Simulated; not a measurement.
Computed results, one entry a study.

### MgF2(110) slab (54 atoms): cost and accuracy of settings

The cell holds 54 atoms: 18 Mg and 36 F. Cell: a = 9.156 Å, b = 6.535 Å, c = 19.110 Å, α = 90.0°, β = 90.0°, γ = 90.0°. It derives from MgF2 (rutile). rutile MgF2 (cell 4.621, 4.621, 3.052, 90, 90, 90), (110) slab of 3 repeat layers, 3 x 1 surface cells, 10 A of vacuum; atoms within 2.94 A of the bottom held; not relaxed, displaced by a Gaussian of 0.02 A. Vacuum lies along c.

| Quantity | Value |
| --- | --- |
| method | Kohn-Sham DFT, PBE, PAW (set soft_2), plane waves (and 4 further levels or steps) |
| program | unnamed code |
| settings of one run | cutoff 420 eV, 1×2×1 k-mesh, fixed occupations, threads 8, repeats 1×1×1 |
| cost | 10 runs, 3.1 min in all on 8 threads of AMD EPYC 9R45, shared host (the runs of this entry) |
| notes | The program’s warnings: xc potential rough in thin density. In the reference run: between filled and empty levels lie 4.83 eV (on the run’s k-points); a semilocal functional tends to put such gaps too low. The geometry was built by rule, was displaced at random and isn’t relaxed at this level: its force components are 0.50 eV/Å r.m.s. |
| free energy per atom | -1181.7288 eV/atom |
| r.m.s. force component | 0.4984 eV/Å |
| spacing of highest filled and lowest empty level | 4.825 eV |
| potential in mid-vacuum, over the Fermi level | 8.022 eV |
| wall time of the 10 DFT runs | 3.1 min |

Tightening the reference moves its forces by 0.061 % with a cutoff of 600 eV, 0.17 % with the k-mesh 2×3×1 and 1.2 % with cutting off the images along the normal, so it isn't converged in the treatment of images. Of the other numerical variants, crystal.symmetry.detect = false, scf.convergence.dr2_threshold = 1e-11, scf.mixing.algorithm = "broyden" and scf.mixing.beta = 0.1 (0.0014 %) stays within 1 % of the reference; Γ point alone (1.2 %) lies over 1 %. Among the changes of functional, dispersion, potentials or spin set against this reference, functional PBE0 moves the forces most, by 72 meV/Å r.m.s. (15 %).

[Hosts, paths, dates, database ids (printed as entryN), source tags and the programs' standing remarks are cut or masked in the printed files.]
